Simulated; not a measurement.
# puckered SnSe bilayer, AB: gap against displacement field D/eps0, fitted and tested on a withheld row

System: puckered SnSe bilayer, AB, 4 Sn and 4 Se in the cell. Cell as run: a = 4.392, b = 4.241, c = 47.263 Å, angles 90.0, 90.0, 90.0°, 8 atoms. From the study “The puckered SnSe bilayer (AB) between two gates”.

Method: plane-wave DFT, PBE-D3(BJ), built-in PAW; response to a displacement field between two gates. The program's warnings: xc potential rough in thin density. Spin-orbit coupling is left out, which matters for the bands of elements this heavy.

The smaller of the gaps on the path and on the k-mesh, counted as 0 under 0.03 eV.

Computed values, one withheld:

| displacement field D/eps0 (V/nm) | gap (eV) |
| --- | --- |
| -1.8095 | 0.8882 |
| 0 | ? |
| 0.90476 | 0.8915 |
| 1.8095 | 0.8882 |
| 2.7143 | 0.8827 |
| 3.619 | 0.8745 |

Choose a law, fit it, and give the withheld gap (displacement field D/eps0 = 0 V/nm).

**Law.** A field shifts band edges to first order where they sit on different layers and to second order through mixing, so the gap is fitted as a parabola in the field. In symbols, E_g = c0 + c1 D + c2 D², with gap in eV.

**Fit.** Least squares on 5 rows gives c0 = 0.892726, c1 = 4.6591e-6 and c2 = -0.0013857.

| displacement field D/eps0 (V/nm) | computed | fit | computed − fit |
| --- | --- | --- | --- |
| -1.8095 | 0.8882 | 0.88818 | 0.00002 |
| 0.90476 | 0.8915 | 0.89160 | -0.00010 |
| 1.8095 | 0.8882 | 0.88820 | 0.00000 |
| 2.7143 | 0.8827 | 0.88253 | 0.00017 |
| 3.619 | 0.8745 | 0.87459 | -0.00009 |

The linear term is 4.7e-6 eV per V/nm and the quadratic one -0.00139 eV per (V/nm)².

**Prediction.** At displacement field D/eps0 = 0 V/nm the law predicts 0.89273 eV. The computed value is 0.8926 eV, 0.00013 below the prediction (under 0.1 % of it). The row lies between fitted rows, so this is an interpolation. The miss is 1.3 times the rms residual of the fit, 0.00010.

Wall times in the study that this comes from, which may hold more runs than are used here (PBE-D3(BJ), SnSe, 8 atoms, k-mesh 16×18×1, cutoff 420 eV), all on 4 threads of Arm Neoverse V2, shared host:

| run | runs | wall time |
| --- | --- | --- |
| SCF, bands and DOS | 3 | 4.8 to 5.9 min each |
| SCF and bands | 3 | 5.5 to 5.6 min each |

[Hosts, paths, dates, database ids (printed as entryN), source tags and the programs' standing remarks are cut or masked in the printed files.]

[Maps of the electrostatic potential energy from the program leave out the sawtooth potential of an applied field or a dipole correction, so their vacuum need not be flat; planar profiles and work functions include it.]
